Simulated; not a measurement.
# λ, α²F and ρ(T) of Pt-Al-Pt stack of (100) layers, part 2 of 4

Aim: how strongly do electrons couple to phonons in Pt-Al-Pt stack of (100) layers, and what resistivity does that give?

DFT PBEsol, scalar-relativistic, plane waves, PAW; PAW set soft_1.

So far: The starting structure; Rough relaxation; Relaxing cell and atoms.

## Step 4: Relaxing tightly for phonons

Residual forces and stress shift phonon frequencies, so the cell is relaxed again, with tight thresholds and the mesh and smearing of this input.

File input.yaml:

```yaml
crystal:
  lattice:
    - [2.7567310171, 0.0, 0.0]
    - [0.0, 2.7567310171, 0.0]
    - [0.0, 0.0, 31.9000003]
  atoms:
    - { symbol: Pt, position: [0.0, 0.0, 0.1839272955] }
    - { symbol: Al, position: [0.5, 0.5, 0.2358934147] }
    - { symbol: Pt, position: [0.0, 0.0, 0.2878595339] }
  periodic: [true, true, false]
kpoints:
  mp_grid: { grid: [9, 9, 1] }
hamiltonian:
  xc: pbesol
  pseudopotentials: { kind: paw, paw: { folder: soft_1 }, xc_functional: pbe }
scf:
  occupations: { method: methfessel_paxton, width: 0.2 }
output:
  forces: true
  stress: true
  eigenvalues: true
relax:
  adjacent_minimum: "off"
  f_tol: 0.001
  max_steps: 60
  cell: { stress_2d_tol: 0.002 }
```

Command:

```console
> dft run input.yaml --threads 4 --pin off --max-ram 12288MiB --backend cpu --events-out ev --progress --plain --runs-dir out
```

Numbers of over 12 decimals in the logs are rounded to 6 here.

Output:

```text
[the first part of the log is left out]
  E_paw        = -19150.157153  (= ΣΔE_a)
  E_vpaw       = -647.025853  (= ΣTr[D̂ρ^β])
  E_aug_tail   = 0.002259  (compensation charges beyond the density's cutoff)
  E_ewald      = 50923.889094
  E_core_change = 0.593202  (= ΣΔE_core)
  E_smearing   = -0.002533  (= −TS)
  E_closure    = -0.000000  (closes the sum)
  Σ components = -25296.347010   (vs F -25296.347010, Δ=0.00e0)
--- Forces (eV/Å), atoms counted from 1 ---
  atom   1  Pt     0.00000000     0.00000000    -0.00004222
[...]
0.001813       0.000000       0.000000
        0.000000       0.001813       0.000000
        0.000000       0.000000       0.000000
  P = ½ c Tr σ = 0.0018 N/m
--- Band table (eV; the first three rows and the last of 15) ---
[...]
--- Relaxed structure (5 steps of the walk, 5 accepted, 1 SCFs on fresh bases) ---
[...]
cell:  # Å, volume = 240.0984 Å³
    - [2.743464, 0, 0.0]
    - [0, 2.743464, 0.0]
    - [0.0, 0.0, 31.9000003]
  atoms:
    - { symbol: Pt, position: [0, 0, 0.183397] }
    - { symbol: Al, position: [0.500000, 0.500000, 0.235893] }
    - { symbol: Pt, position: [0, 0, 0.288390] }
```

The job ended after 12 s (4 threads of Arm Neoverse V1, shared host; peak memory 0.56 GiB).

Relaxation path:

```csv
step,energy less that of the first step (eV),largest force component (eV/Å),volume (Å³)
1,0.0000,0.1035,242.43
2,-0.0034,0.0448,239.19
3,-0.0040,0.0004,240.14
4,-0.0040,0.0027,240.08
5,-0.0040,0.0000,240.10
6,-0.0038,0.0000,240.10
```

The log counts 1 steps on a newly chosen plane-wave basis, not all of them marked here; energy and pressure can jump at such steps.

```csv
cell as run,before,after,change
a (Å),2.757,2.743,-0.5 %
b (Å),2.757,2.743,-0.5 %
```

The atoms that moved most (Å, along periodic axes as changes of fractional coordinates times the final cell, across vacuum about the mean position):

```csv
atom,dx,dy,dz,length
Pt3,0.000,0.000,0.017,0.017
Pt1,0.000,0.000,-0.017,0.017
```

The relaxed structure:

```xyz
3
Lattice="2.7435 0.0000 0.0000 0.0000 2.7435 0.0000 0.0000 0.0000 31.9000" Properties=species:S:1:pos:R:3
Pt    0.0000    0.0000    5.8503
Al    1.3717    1.3717    7.5250
Pt    0.0000    0.0000    9.1997
```

The relaxation ends with a largest force component of 4.2e-5 eV/Å.

## Step 5: Phonons by linear response: q 2×2×1, k 6×6×1

Before any scattering is computed, the phonons show whether the structure is a minimum.

input.yaml, the sections that differ from step 4:

```yaml
crystal:
  lattice:
    - [2.743464242, 0.0, 0.0]
    - [0.0, 2.743464242, 0.0]
    - [0.0, 0.0, 31.9000003]
  atoms:
    - { symbol: Pt, position: [0.0, 0.0, 0.183396524] }
    - { symbol: Al, position: [0.5, 0.5, 0.2358934147] }
    - { symbol: Pt, position: [0.0, 0.0, 0.2883903054] }
  periodic: [true, true, false]
kpoints:
  mp_grid: { grid: [6, 6, 1] }
output:
  eigenvalues: true
phonons:
  method: dfpt
  qmesh: [2, 2, 1]
  temperatures: { t_max: 1000, t_step: 50 }
  qpath:
    path: [[0.0, 0.0, 0.0], [0.0, 0.5, 0.0], [0.5, 0.5, 0.0], [0.0, 0.0, 0.0]]
    npoints: 10
# hamiltonian, scf: as in step 4
# relax: removed
```

Output:

```text
Warning: crystal.symmetry: narrowed to the stabiliser of the run's FFT grids — unitary ops 16 → 8. A phonons.method: dfpt run fills in the rows of the dynamical matrix that it does not solve by its symmetry operations, which is exact only for operations that map its FFT grids onto themselves: filled in by any other, the frequencies could depend on the order in which like atoms are typed, or, by more than the grids' own error, on where the crystal sits among the grids' points. Excluded: 8 operations. The run can therefore solve more perturbations, solve them on more k-points, or both, and cost more. [rest of the remark cut]
[...]
Crystal: 3 atoms, lattice volume = 240.098 Å³
Basis set: ecut = 420 eV, 4783 PW (Γ), exchange–correlation on 40×40×432 points (8 copies of the dense FFT grid, shifted against one another)
Bands: 24, of which v1, the nominal top of the filled ones, is band 20 counted from 1 (19 counted from 0)
Symmetry: 16 space group operations
k-points: 10 of 36 (irreducible under 8 space group operations)
[...]
SCF iter   1: F=—  HF=-25298.187285 eV  |F-HF|=—  |Δ(HF+E_count)|=         —  Δρ=4.12e-2  dr2=9.00e0  ethr=3.10e-3  ⟨swp⟩=14.0  Hψ=2023  notcnv=0
[...]
SCF iter  11: F=-25296.446818 eV  HF=-25296.446818 eV  |F-HF|=1.46e-11  |Δ(HF+E_count)|=  6.44e-10  S|Δr|=    0.00e0  Δρ=2.88e-8  dr2=3.14e-12  ethr=1.00e-12  ⟨swp⟩=21.9  Hψ=2232  notcnv=0
SCF 1 converged in 11 iterations: F = -25296.446818 eV  dr2 = 3.14e-12
[...]
phonons: the bands overlap, so this run is a metal and interpolates without the dipole-dipole term. If the crystal is really an insulator or semiconductor, its LO-TO splitting is missing
NSCF: frozen V_eff on 10 k-points
[...]
DFPT response loops at q = (0, 0, 0) (fractional): preconditioner auto → none (partly filled bands, converged f_vac=0.766); β = 0.50; Broyden in place of MSR1
[...]
SCF converged after 11 iterations
Stability not checked: this state was not tested for a lower state beside it, because cold or Methfessel-Paxton smearing, or corrected tetrahedra, fill the levels in a way that the test cannot read (fill_not_monotonic; see scf.lower_state_search)
Free energy (F): -25296.446818 eV
[...]
Internal energy: -25296.442288 eV  (E = F + TS)
E sigma→0 (E₀):  -25296.445685 eV
Entropy (-TS):   -0.004529 eV (-1.510 meV/atom)
Fermi energy:    -5.276075 eV
[...]
--- Band table (eV; the first three rows and the last of 10) ---
  k-point 0: bands = [... 16 lower, -6.5087, -6.5087, -5.9843, -5.4830, -5.4426, -3.4950, -0.0954, 0.0439]
  k-point 1: bands = [... 16 lower, -6.8946, -6.4418, -6.0124, -5.9651, -4.9445, -2.3174, 0.4399, 0.6321]
  k-point 2: bands = [... 16 lower, -6.9092, -6.8726, -6.6322, -6.2472, -3.8603, -1.4608, -0.2908, 1.0075]
  k-point 9: bands = [... 16 lower, -4.0620, -4.0511, -3.3347, -3.3347, -0.8231, -0.5082, -0.4965, -0.4965]
--- Phonons (Γ-DFPT): 6 representative perturbations + reference (Σ response iterations 30) ---
  ASR residual: 1.541e-5 → 0.000e0 eV/Å²; symmetrization residual: 3.989e-6 eV/Å²
  The last average, over the group as it would stand without the narrowing to the FFT grids, took up to 7.750e-7 eV/Å² of the zone centre's force constants
  ASR residual per site (eV/Å²): 1.54e-5 9.73e-6 1.39e-5
  Γ frequencies (cm⁻¹): 0.00 0.00 0.00 51.94 51.94 124.93 246.28 246.28 411.93
--- Phonons (arbitrary-q DFPT): 3 irreducible q on the 2×2×1 mesh ---
  q = [0.0000, 0.0000, 0.0000] (star 1, of the zone-centre solve; hermiticity 5.07e-7, symmetrization 3.12e-12, taken by the last average 4.92e-8): -0.00 -0.00 0.00 51.94 51.94 124.93 246.28 246.28 411.93
  q = [0.0000, -0.5000, 0.0000] (star 2, 9 solved perturbations on 16 of 36 k-point pairs; hermiticity 8.14e-7, symmetrization 1.23e-9, taken by the last average 4.20e-8): 65.31 71.58 115.26 122.06 144.24 179.00 228.75 313.65 462.62
  q = [-0.5000, -0.5000, 0.0000] (star 1, 6 solved perturbations in 78 linear systems a pass and spin channel, the states on 16 of 36 k-point pairs; hermiticity 1.29e-6, symmetrization 7.85e-10, taken by the last average 7.29e-8): 123.49 136.00 171.44 171.44 172.94 172.94 290.14 394.40 394.40
  sum rule: each row above includes the acoustic sum rule's correction from the zone centre's row sums; it moved no ω² by more than (0.31 cm⁻¹)²
  mesh force constants: q→R imaginary residual 1.20e-17; ASR residual 1.541e-5 → 0.000e0 eV/Å²; symmetrization residual 5.329e-15 eV/Å²
  interpolated dispersion: 31 rows × 9 modes
  density of states and harmonic sums: on the 22×22×1 q-mesh, interpolated from the force constants of a 2×2×1 supercell (no non-analytic term)
  largest difference from the sums on the solved wave vectors: F 1.24e-1 eV, S 1.84e-4 and C_V 5.98e-5 eV/K
  zero-point energy: 0.105707 eV/cell   skipped modes (ω ≤ 0): 8, of them read as no rigid motion or as one in doubt: 5 (4.959e-2 modes/cell left out, lowest -14.41 cm⁻¹)   left out of the sums: 6.20e-3 of the cell's modes: C_V's classical limit lies that fraction below 3 k_B per atom; for a crystal, a wire or a layer, F and S can be off by more, and a phonons.interpolated_qmesh denser along its periods is the remedy for the sampling
```

Run time: 66 s. Hardware: 4 threads; peak memory 0.85 GiB.

This step gave:

```
zero point energy                                                              : 0.1057 eV/cell
share of imaginary modes in the plain interpolation between solved wavevectors : 0.006
highest frequency, solved or plainly interpolated                              : 462.6 cm⁻¹
```

Solved on the 2×2×1 mesh alone; all other wavevectors are interpolated. Phonon branches along the path, in cm⁻¹:

```csv
point,branch 1,branch 2,branch 3,branch 4,branch 5,branch 6,branch 7,branch 8,branch 9
Γ,0,0,0,52,52,125,246,246,412
halfway,49,55,59,117,126,133,238,365,370
X,65,72,115,122,144,179,229,314,463
halfway,119,125,131,136,158,173,303,324,430
M,124,136,171,171,173,173,290,394,394
halfway,81,121,125,125,130,135,336,348,348
Γ,0,0,0,52,52,125,246,246,412
```

The phonon branches as a text plot (rows in cm⁻¹):

```
    453 |            **********
    433 |           *          ***
    413 |****                     ****                        ***
    393 |    **   **                  **********           ***
    373 |      ***                  ***         ****     **
    353 |         **              **                *****
    333 |      *    ***          *                  *****
    313 |    **        **********               ****
    293 |                      *****************         **
    274 |  **                 *                            ***
    254 |****               **                                ***
    234 |    ***************
    214 |
    194 |
    174 |            ***************************
    154 |         ********************       *******
    134 |**     ****          *************************         *
    114 |  ***************************************  ************
     94 |    **     ***     ***                   **     **
     74 |  **     ** *********                      ***  *****
     55 |**************                                **  ******
     35 | *  ***                                         **   **
     15 | *****
     -5 |****                                              ******
         Γ               X               M                      Γ
```

Among the solved wavevectors the lowest mode, translations apart, is 51.9 cm⁻¹, so these are real on this k mesh.

## Step 6: Coupling and resistivity: q 2×2×1, k 6×6×1, scattering 12×12×1

A first run on coarse meshes.

Changes to input.yaml since step 5:

```diff
@@ -26 +26,6 @@
     npoints: 10
+  electrical_resistivity:
+    mesh: [12, 12, 1]
+    temperatures: [20.0, 50.0, 77.0, 100.0, 150.0, 200.0, 300.0, 400.0, 600.0, 800.0]
+  superconductivity: { mesh: [12, 12, 1], eliashberg_equations: false }
+  electron_occupations: "off"
```

Output:

```text
[the first part of the log is left out]
  E_hartree    = 56491.352753
  E_xc         = -501.075131
  E_vxc        = -573.156958  (∫ρ·V_xc dr)
  E_paw        = -19150.238295  (= ΣΔE_a)
  E_vpaw       = -647.241872  (= ΣTr[D̂ρ^β])
  E_aug_tail   = 0.002259  (compensation charges beyond the density's cutoff)
  E_ewald      = 50923.889084
  E_core_change = 0.593202  (= ΣΔE_core)
  E_smearing   = -0.004529  (= −TS)
  E_closure    = -0.000000  (closes the sum)
  Σ components = -25296.446818   (vs F -25296.446818, Δ=0.00e0)
--- Band table (eV; the first three rows and the last of 10) ---
  k-point 0: bands = ["-103.2253", "-103.2250", "-57.3440", "-57.3272", "-57.2367", "-57.2367", "-57.2358", "-57.2358", "-15.6806", "-12.6976", "-10.4639", "-10.4253", "-10.2443", "-7.3974", "-6.9749", "-6.9749", "-6.5087", "-6.5087", "-5.9843", "-5.4830", "-5.4426", "-3.4950", "-0.0954", "0.0439"]
  k-point 1: bands = ["-103.2221", "-103.2218", "-57.3370", "-57.3207", "-57.3092", "-57.3080", "-57.2308", "-57.2299", "-15.1303", "-12.0021", "-10.3284", "-9.7728", "-9.7670", "-8.0820", "-7.5111", "-7.2272", "-6.8946", "-6.4418", "-6.0124", "-5.9651", "-4.9445", "-2.3174", "0.4399", "0.6321"]
  k-point 2: bands = ["-103.2155", "-103.2152", "-57.4529", "-57.4512", "-57.3225", "-57.3070", "-57.2192", "-57.2182", "-13.7352", "-10.8039", "-10.5836", "-9.4285", "-9.1094", "-7.6035", "-7.5429", "-7.0014", "-6.9092", "-6.8726", "-6.6322", "-6.2472", "-3.8603", "-1.4608", "-0.2908", "1.0075"]
  k-point 9: bands = ["-103.1992", "-103.1990", "-57.4934", "-57.4934", "-57.4921", "-57.4921", "-57.2884", "-57.2737", "-11.2794", "-10.8395", "-10.3215", "-10.3215", "-8.7033", "-8.7033", "-8.5071", "-6.2253", "-4.0620", "-4.0511", "-3.3347", "-3.3347", "-0.8231", "-0.5082", "-0.4965", "-0.4965"]
--- Phonons (Γ-DFPT): 6 representative perturbations + reference (Σ response iterations 26) ---
  ASR residual: 1.693e-5 → 0.000e0 eV/Å²; symmetrization residual: 2.124e-7 eV/Å²
  The last average, over the group as it would stand without the narrowing to the FFT grids, took up to 5.950e-8 eV/Å² of the zone centre's force constants
  ASR residual per site (eV/Å²): 1.67e-5 5.45e-6 1.69e-5
  Γ frequencies (cm⁻¹): 0.00 0.00 0.00 51.94 51.94 124.94 246.28 246.28 411.93
--- Phonons (arbitrary-q DFPT): 3 irreducible q on the 2×2×1 mesh ---
  q = [0.0000, 0.0000, 0.0000] (star 1, of the zone-centre solve; hermiticity 2.70e-8, symmetrization 3.12e-12, taken by the last average 3.78e-9): 0.00 0.00 0.00 51.94 51.94 124.94 246.28 246.28 411.93
  q = [0.0000, -0.5000, 0.0000] (star 2, 9 solved perturbations on 16 of 36 k-point pairs; hermiticity 1.10e-8, symmetrization 2.53e-10, taken by the last average 8.03e-9): 65.31 71.58 115.26 122.06 144.24 179.00 228.75 313.65 462.62
  q = [-0.5000, -0.5000, 0.0000] (star 1, 6 solved perturbations in 78 linear systems a pass and spin channel, the states on 16 of 36 k-point pairs; hermiticity 1.47e-8, symmetrization 1.04e-10, taken by the last average 2.78e-9): 123.49 136.00 171.44 171.44 172.94 172.94 290.14 394.40 394.40
  sum rule: each row above includes the acoustic sum rule's correction from the zone centre's row sums; it moved no ω² by more than (0.23 cm⁻¹)²
  mesh force constants: q→R imaginary residual 1.20e-17; ASR residual 1.693e-5 → 0.000e0 eV/Å²; symmetrization residual 5.329e-15 eV/Å²
  interpolated dispersion: 31 rows × 9 modes
  density of states and harmonic sums: on the 22×22×1 q-mesh, interpolated from the force constants of a 2×2×1 supercell (no non-analytic term)
  largest difference from the sums on the solved wave vectors: F 1.24e-1 eV, S 1.84e-4 and C_V 5.98e-5 eV/K
  zero-point energy: 0.105707 eV/cell   skipped modes (ω ≤ 0): 8, of them read as no rigid motion or as one in doubt: 5 (4.959e-2 modes/cell left out, lowest -14.41 cm⁻¹)   left out of the sums: 6.20e-3 of the cell's modes: C_V's classical limit lies that fraction below 3 k_B per atom; for a crystal, a wire or a layer, F and S can be off by more, and a phonons.interpolated_qmesh denser along its periods is the remedy for the sampling
Error: electrical resistivity: the mode of lowest frequency at the wavevector [0.0833, 0.0833, 0.0000] is imaginary, -14.02 cm⁻¹ (written negative): every mode at the wavevectors of the force constants' own supercell is real, and this one is interpolated between them; take force constants of more repeats (phonons.supercell, under dfpt phonons.qmesh), or, with a block electrical_resistivity or superconductivity, name a file of force constants under which the crystal is stable (phonons.electron_phonon_force_constants)
The harmonic force constants that this run solved are whole in <dir>
```

Wall time 62 s (4 threads); peak memory 0.84 GiB.

The run ended with an error.

The program's message: “electrical resistivity: the mode of lowest frequency at the wavevector [0.0833, 0.0833, 0.0000] is imaginary, -14.02 cm⁻¹ (written negative): every mode at the wavevectors of the force constants' own …”

The run stops because a mode is imaginary on the scattering mesh, where no scattering rate is defined; denser k meshes, other smearings and, between solved wavevectors, finer q meshes show whether the instability is real.

(Part 2 of 4 ends here.)

[Logs are printed without paths, hosts, clocks, repeated set-up lines and the standing remarks that a program may print on its own settings, such as how far it seeks lower states.]

[Hosts, paths, dates, database ids (printed as entryN), source tags and the programs' standing remarks are cut or masked in the printed files.]
